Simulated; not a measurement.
# ZrSi (model cell, started as rocksalt type): phonons and vibrational spectra

Task: relax ZrSi (model cell, started as rocksalt type), then find its harmonic phonons.

Calculated with an electronic-structure code; DFT PBEsol, scalar-relativistic, plane waves, PAW; PAW set soft_1.

Report form: the programs' logs are mostly left out.

The structure was built from a prototype and need not be the compound's stable phase.

**1. Set-up**

The structure is cubic, space group Fm-3m (No. 225). Conventional cell: a = 5.340 Å, b = 5.340 Å, c = 5.340 Å, α = 90.00°, β = 90.00°, γ = 90.00°. Nearest to Zr lie 6 Si at 2.67 Å. Si has 6 Zr at 2.67 Å nearest. Farther neighbours are not listed.

As a file:

```cif
data_structure
_symmetry_space_group_name_H-M 'P 1'
_symmetry_Int_Tables_number 1
_cell_length_a 3.7760
_cell_length_b 3.7760
_cell_length_c 3.7760
_cell_angle_alpha 60.000
_cell_angle_beta 60.000
_cell_angle_gamma 60.000
_cell_volume 38.07
loop_
_atom_site_label
_atom_site_type_symbol
_atom_site_fract_x
_atom_site_fract_y
_atom_site_fract_z
_atom_site_occupancy
Zr1 Zr 0.00000 0.00000 0.00000 1
Si2 Si 0.50000 0.50000 0.50000 1
```

**2. Relaxation**

The cell and atoms are relaxed, since residual forces and stress would shift the frequencies.

input.yaml

```yaml
crystal:
  lattice:
    - [0.0, 2.67, 2.67]
    - [2.67, 0.0, 2.67]
    - [2.67, 2.67, 0.0]
  atoms:
    - { symbol: Zr, position: [0.0, 0.0, 0.0] }
    - { symbol: Si, position: [0.5, 0.5, 0.5] }
kpoints:
  mp_grid: { grid: [14, 14, 14] }
hamiltonian:
  xc: pbesol
  pseudopotentials: { kind: paw, paw: { folder: soft_1 }, xc_functional: pbe }
scf:
  occupations: { method: gaussian, width: 0.1 }
output:
  forces: true
  stress: true
  eigenvalues: true
relax:
  adjacent_minimum: "off"
  f_tol: 0.005
  max_steps: 80
  cell: { stress_tol: 0.05 }
```

Run with:

```console
$ dft run input.yaml --threads 4 --pin off --max-ram 10240MiB --backend cpu --events-out ev --progress --plain --runs-dir out
```

Wall time 2.7 s (4 threads of Arm Neoverse V2, shared host); peak memory 0.36 GiB.

Little changed from the start: no atom moved by 0.005 Å and no cell edge by 0.1 %.

Numbers from this step:

```
pressure          : -1.89e-4 GPa
volume per atom   : 19.05 Å³
gap on the k-mesh : 0 eV
```

In this step the volume went from 19.03 to 19.05 Å³/atom.

**3. Tight relaxation**

Phonons need a cell at rest on their own settings, so the relaxation is repeated with tight tolerances on forces and stress on the k mesh and occupations of the first response run.

input.yaml, the sections that differ from step 2:

```yaml
crystal:
  lattice:
    - [0.0, 2.6708369665, 2.6708369665]
    - [2.6708369665, 0.0, 2.6708369665]
    - [2.6708369665, 2.6708369665, 0.0]
  atoms:
    - { symbol: Zr, position: [0.0, 0.0, 0.0] }
    - { symbol: Si, position: [0.5, 0.5, 0.5] }
kpoints:
  mp_grid: { grid: [16, 16, 16] }
scf:
  occupations: { method: methfessel_paxton, width: 0.2 }
relax:
  adjacent_minimum: "off"
  f_tol: 0.001
  max_steps: 60
  cell: { stress_tol: 0.01 }
# hamiltonian, output: as in step 2
```

Wall time 2.2 s (4 threads); peak memory 0.38 GiB; 7.8 s of CPU time.

Little changed from the start: no atom moved by 0.005 Å and no cell edge by 0.1 %.

Numbers from this step:

* pressure: 0.005264 GPa

The forces vanish by symmetry and the pressure is 0.005 GPa, within the tolerances set. The cell now holds 19.05 Å³/atom.

**4. Linear response at the zone centre**

The zone centre comes first: it holds the modes that light can see, as far as symmetry allows. No field response is asked, since the mesh shows no gap.

input.yaml: that of step 3 with these lines changed.

```diff
@@ -16,9 +16,4 @@
 output:
-  forces: true
-  stress: true
   eigenvalues: true
-relax:
-  adjacent_minimum: "off"
-  f_tol: 0.001
-  max_steps: 60
-  cell: { stress_tol: 0.01 }
+phonons:
+  method: dfpt
```

Run time: 9.3 s. Hardware: 4 threads; peak memory 0.7 GiB; 34 s of CPU time.

This step gave:

```yaml
sum_rule_residual_before_enforcement: 1.26e-5 eV/Å²
point_group: m-3m
highest_optical_mode_at_the_zone_centre_no_lo_to_term: 362.0 cm⁻¹
lowest_optical_zone_centre_mode: 362.0 cm⁻¹
```

Patterns of degenerate modes are one choice out of their space. Modes at Γ, with each element's share of the kinetic energy:

```tsv
mode	frequency (cm⁻¹)	symmetry	Zr %	Si %
1	0.0	acoustic	76	24
2	0.0	acoustic	76	24
3	0.0	acoustic	76	24
4	362.0	T1u	24	76
5	362.0	T1u	24	76
6	362.0	T1u	24	76
```

Displacements in mode 6 (362.0 cm⁻¹), the largest set to 1:
```
Zr1 -0.31  0.00  0.00
Si2  1.00  0.00  0.00
```

Before it was imposed, the acoustic sum rule was missed by 1.3e-5 eV/Å². Small misses are needed for a sound result but don't prove that mesh and cutoff are converged. The lowest optical mode is real, 362 cm⁻¹.

**5. Response at finite wavevector**

Stability and thermal properties need the whole zone. Linear response on a 4×4×4 q mesh gives force constants as far as a supercell of that size would.

input.yaml: that of step 4 with these lines changed.

```diff
@@ -19 +19,8 @@
   method: dfpt
+  qmesh: [4, 4, 4]
+  temperatures: { t_max: 1000, t_step: 50 }
+  qpath:
+    path:
+      - [[0.0, 0.0, 0.0], [0.5, 0.0, 0.5], [0.625, 0.25, 0.625]]
+      - [[0.375, 0.375, 0.75], [0.0, 0.0, 0.0], [0.5, 0.5, 0.5], [0.5, 0.25, 0.75], [0.5, 0.0, 0.5]]
+    npoints: 10
```

It took 5 min on 4 threads; peak memory 3.8 GiB; 19 min of CPU time.

Numbers from this step:

```
lowest frequency on the path                               : 0 cm⁻¹
highest frequency on the path or at a solved wavevector    : 362 cm⁻¹
mean frequency                                             : 245.7 cm⁻¹
Debye temperature (second moment)                          : 493 K
logarithmic mean frequency                                 : 221.2 cm⁻¹
lowest mode on the q mesh (acoustic modes at Γ apart)      : 75.29 cm⁻¹
zero-point energy per atom                                 : 45.7 meV
heat capacity at 300 K                                     : 21.93 J/(mol atoms K)
vibrational entropy at 300 K                               : 25.07 J/(mol atoms K)
edges of the widest gap between branches, on path and mesh : 224.9, 319.6 cm⁻¹
```

Frequencies (cm⁻¹) solved at each irreducible wavevector; negative means imaginary. Frequencies by wavevector, by row:

```tsv
q in reciprocal lattice units	star	mode 1	mode 2	mode 3	mode 4	mode 5	mode 6
0 0 0	1	0	0	0	362	362	362
0 0 0.25	8	114.2	114.2	144.4	343.8	343.8	359.9
0 0 -0.5	4	179.1	179.1	224.9	320	320	350.5
0 0.25 0.25	6	75.3	75.3	186.3	325.1	352.9	352.9
0 0.25 -0.5	24	152.5	156.1	176.8	333	335.4	354.3
0 0.25 -0.25	12	98.2	179	207.2	322.6	344.3	354.7
0 -0.5 -0.5	3	115.1	115.1	124.2	334.1	345.7	345.7
0.25 -0.5 -0.25	6	123.8	123.8	199.6	337.2	348.9	348.9
```

Interpolated from a 4×4×4 q mesh. Phonon branches along the path, in cm⁻¹:

```tsv
point	branch 1	branch 2	branch 3	branch 4	branch 5	branch 6
Γ	0	0	0	362	362	362
halfway	75	75	186	325	353	353
X	115	115	124	334	346	346
halfway	127	130	132	338	342	349
U	127	160	167	331	347	353
jump to K	127	160	167	331	347	353
halfway	76	151	180	332	348	356
Γ	0	0	0	362	362	362
halfway	114	114	144	344	344	360
L	179	179	225	320	320	350
halfway	156	167	203	325	339	354
W	124	124	200	337	349	349
halfway	118	128	161	342	343	347
X	115	115	124	334	346	346
```

Tetrahedra on a 20×20×20 mesh, mean over bins of 5 cm-1. Interpolated from a 4×4×4 q mesh. Table of phonon density of states by wavenumber; read off at these points:

```tsv
wavenumber (cm⁻¹)	phonon density of states (1/cm⁻¹/cell)
2	0
12	5.0e-5
22	3.5e-4
32	7.3e-4
42	0.0014
52	0.00238
62	0.00373
72	0.00522
82	0.00689
92	0.00904
98	0.0105
108	0.0143
118	0.0245
128	0.0321
138	0.0246
148	0.0232
158	0.0238
168	0.0263
178	0.0340
188	0.0169
198	0.0329
208	0.0154
218	0.00298
228	0
238	0
248	0
258	0
268	0
272	0
282	0
292	0
302	0
312	0
322	0.0534
328	0.0737
332	0.0550
342	0.0786
352	0.145
362	0.00552
```

The partial phonon density of states has structure finer than the step of the table below, so its rows give means over 10 cm⁻¹, whole bins alone (the curve runs from -10 to 383 cm⁻¹). Peaks (cm⁻¹: height): Si 326.0: 0.0643, 353.2: 0.103; Zr 125.9: 0.0247, 177.8: 0.0318, 197.5: 0.0301, 353.2: 0.0179.

Phonopy on the run's constants, 19x19x19 mesh, Gaussian sigma 2.8 cm-1. Interpolated from a 4×4×4 q mesh. Partial phonon density of states against wavenumber; means over each step; values in 1/cm⁻¹/cell:

```tsv
wavenumber (cm⁻¹)	Si	Zr
0	7.4e-6	3.0e-5
10	3.6e-6	1.6e-5
20	7.5e-5	2.5e-4
30	1.4e-4	4.7e-4
40	3.0e-4	0.00100
50	5.1e-4	0.00178
60	7.3e-4	0.00261
70	0.00104	0.00384
80	0.00137	0.00524
90	0.00177	0.00700
100	0.00222	0.00911
110	0.00320	0.0138
120	0.00459	0.0207
130	0.00491	0.0233
140	0.00375	0.0204
150	0.00306	0.0199
160	0.00257	0.0215
170	0.00203	0.0252
180	0.00134	0.0269
190	9.5e-4	0.0210
200	7.9e-4	0.0265
210	3.4e-4	0.0113
220	6.2e-5	0.00234
230	1.1e-6	1.2e-4
240	0	0
250	0	0
260	0	0
270	0	0
280	0	0
290	0	0
300	0	0
310	3.5e-4	5.2e-6
320	0.0290	9.0e-4
330	0.0564	0.00437
340	0.0573	0.00835
350	0.0852	0.0151
360	0.0356	0.00692
370	4.5e-4	1.2e-4
```

Second derivatives of the energy by pair, one row for each kind of neighbour of each atom listed. Each entry sums the pair over the periodic images of the supercell that the q mesh stands for, and in a polar crystal it holds the long-range dipole part too. Force constants by pair, by row:

```tsv
atom	neighbour	distance (Å)	third of the trace (eV/Å²)	along the pair's line (eV/Å²)
Zr1	itself	0	12.07	–
Zr1	Si	2.671	-1.714	-4.204
Zr1	Zr	3.777	-0.1339	-0.5963
Zr1	Si	4.626	-0.0628	-0.2352
Zr1	Zr	5.342	-0.1365	-0.4471
Zr1	Si	5.972	0.0289	0.0901
Zr1	Zr	6.542	0.0223	0.071
Si2	itself	0	10.85	–
Si2	Zr	2.671	-1.714	-4.204
Si2	Si	3.777	-0.0196	-0.1852
Si2	Zr	4.626	-0.0628	-0.2352
Si2	Si	5.342	-0.1055	-0.2398
Si2	Zr	5.972	0.0289	0.0901
Si2	Si	6.542	0.0225	0.0256
```

Harmonic thermodynamic functions per atom, from the density of states. Interpolated from a 4×4×4 q mesh. Thermodynamic functions, by row:

```tsv
T (K)	F_vib (meV/atom)	S (J/mol-atom/K)	C_V (J/mol-atom/K)
0	45.7	0	0
50	45.51	1.438	3.714
100	43.58	6.253	10.8
200	31.55	16.72	18.98
300	9.71	25.07	21.93
400	-19.77	31.57	23.16
500	-55.29	36.81	23.78
600	-95.77	41.18	24.12
700	-140.4	44.91	24.34
800	-188.7	48.17	24.48
900	-240.2	51.06	24.57
1000	-294.4	53.65	24.64
```

Harmonic mean-square displacement, third of the trace. Interpolated from a 4×4×4 q mesh. Mean square displacements, by row:

```tsv
T (K)	Zr1 U_eq (Å²)	Si2 U_eq (Å²)
0	0.00124	0.00217
100	0.00184	0.00264
300	0.00446	0.00507
600	0.00869	0.00946
```

Symmetry leaves 8 wavevectors to solve. The lowest mode among them, the acoustic zeros apart, lies at q = (0, 0.25, 0.25) and is real, 75.3 cm⁻¹.

**6. Isotope substitution, element Si, natural mass 28.085 amu**

An isotope changes the mass and not the force constants, so no new electronic calculation is needed; the shifts show which modes move this element.

The same force constants with the mass of Si changed from 28.085 to 29.974 u (phonopy, no LO-TO term). Both lists are sorted by frequency; levels can cross, so a row need not hold one and the same mode. Modes under 3 cm⁻¹ are left out. Isotope shifts, by row:

```tsv
q	rank	natural mass (cm⁻¹)	changed mass (cm⁻¹)
0 0 0	4	362	353.1
0 0 0	5	362	353.1
0 0 0	6	362	353.1
0 0 0.25	1	114.2	113.6
0 0 0.25	2	114.2	113.6
0 0 0.25	3	144.4	143.6
0 0 0.25	4	343.8	334.7
0 0 0.25	5	343.8	334.7
0 0 0.25	6	359.9	350.3
0 0 -0.5	1	179.1	179.1
0 0 -0.5	2	179.1	179.1
0 0 -0.5	3	224.9	224.9
0 0 -0.5	4	320	309.8
0 0 -0.5	5	320	309.8
0 0 -0.5	6	350.5	339.3
0 0.25 0.25	1	75.29	74.76
0 0.25 0.25	2	75.29	74.76
0 0.25 0.25	3	186.3	186.2
0 0.25 0.25	4	325.1	315
0 0.25 0.25	5	352.9	344
0 0.25 0.25	6	352.9	344
```

A mode of this element alone would shift by -3.20 %. The highest zone-centre frequency without the field goes from 362.0 to 353.1 cm⁻¹ (-2.4 %). The product of the frequency ratios over all optical modes at Γ is 0.929; the product rule, (m/m′)^(3k/2) (M′/M)^(3/2) with k = 1 such atoms and M the mass of the cell, gives 0.929.

**7. Another isotope, element Zr, natural mass 91.222 amu**

The same for Zr, from 91.22 to 95.91 u.

A mode of this element alone would shift by -2.47 %. The highest zone-centre frequency without the field goes from 362.0 to 359.9 cm⁻¹ (-0.6 %). The product of the frequency ratios over all optical modes at Γ is 0.983; the product rule, (m/m′)^(3k/2) (M′/M)^(3/2) with k = 1 such atoms and M the mass of the cell, gives 0.983.

**8. Results**

```json
{"space group after relaxation (within 0.01 Å)": "Fm-3m", "volume per atom": "19.1 Å³", "electronic character": "no gap on this mesh", "highest optical mode at the zone centre (no LO-TO term)": "362 cm⁻¹", "lowest optical zone-centre mode": "362 cm⁻¹", "lowest mode on the q mesh (acoustic modes at Γ apart)": "75.3 cm⁻¹", "highest frequency on the path or at a solved wavevector": "362 cm⁻¹", "zero-point energy per atom": "45.7 meV", "heat capacity at 300 K": "21.9 J/(mol atoms K)", "vibrational entropy at 300 K": "25.1 J/(mol atoms K)", "Debye temperature (second moment)": "493 K", "imaginary modes on the 4×4×4 q mesh": "none"}
```

The structure is a minimum as far as tested: no mode is imaginary at the 8 irreducible wavevectors of the 4×4×4 mesh, and the softest away from the acoustic zeros lies at 75 cm⁻¹. The optical modes at Γ form one degenerate level at 362 cm⁻¹. The highest mode in this list at Γ, 362.0 cm⁻¹, is mostly motion of Si (76 % of the kinetic energy). On the path and the mesh, the widest gap between branches runs from 225 to 320 cm⁻¹. With no gap, or one that is small against the smearing, the frequencies hang on the k mesh and the smearing, most of all near Kohn anomalies. The PAW files were made for PBE and serve the other functionals too. A phonon run warned that its eigensolver left some bands unconverged in a pass. The starting cell was built on a prototype and not taken from a measurement, so the phase need not exist. These are harmonic frequencies at zero temperature: anharmonic shifts, linewidths and thermal expansion are left out.

[Logs are printed without paths, hosts, clocks, repeated set-up lines and the standing remarks that a program may print on its own settings, such as how far it seeks lower states.]

[Hosts, paths, dates, database ids (printed as entryN), source tags and the programs' standing remarks are cut or masked in the printed files.]
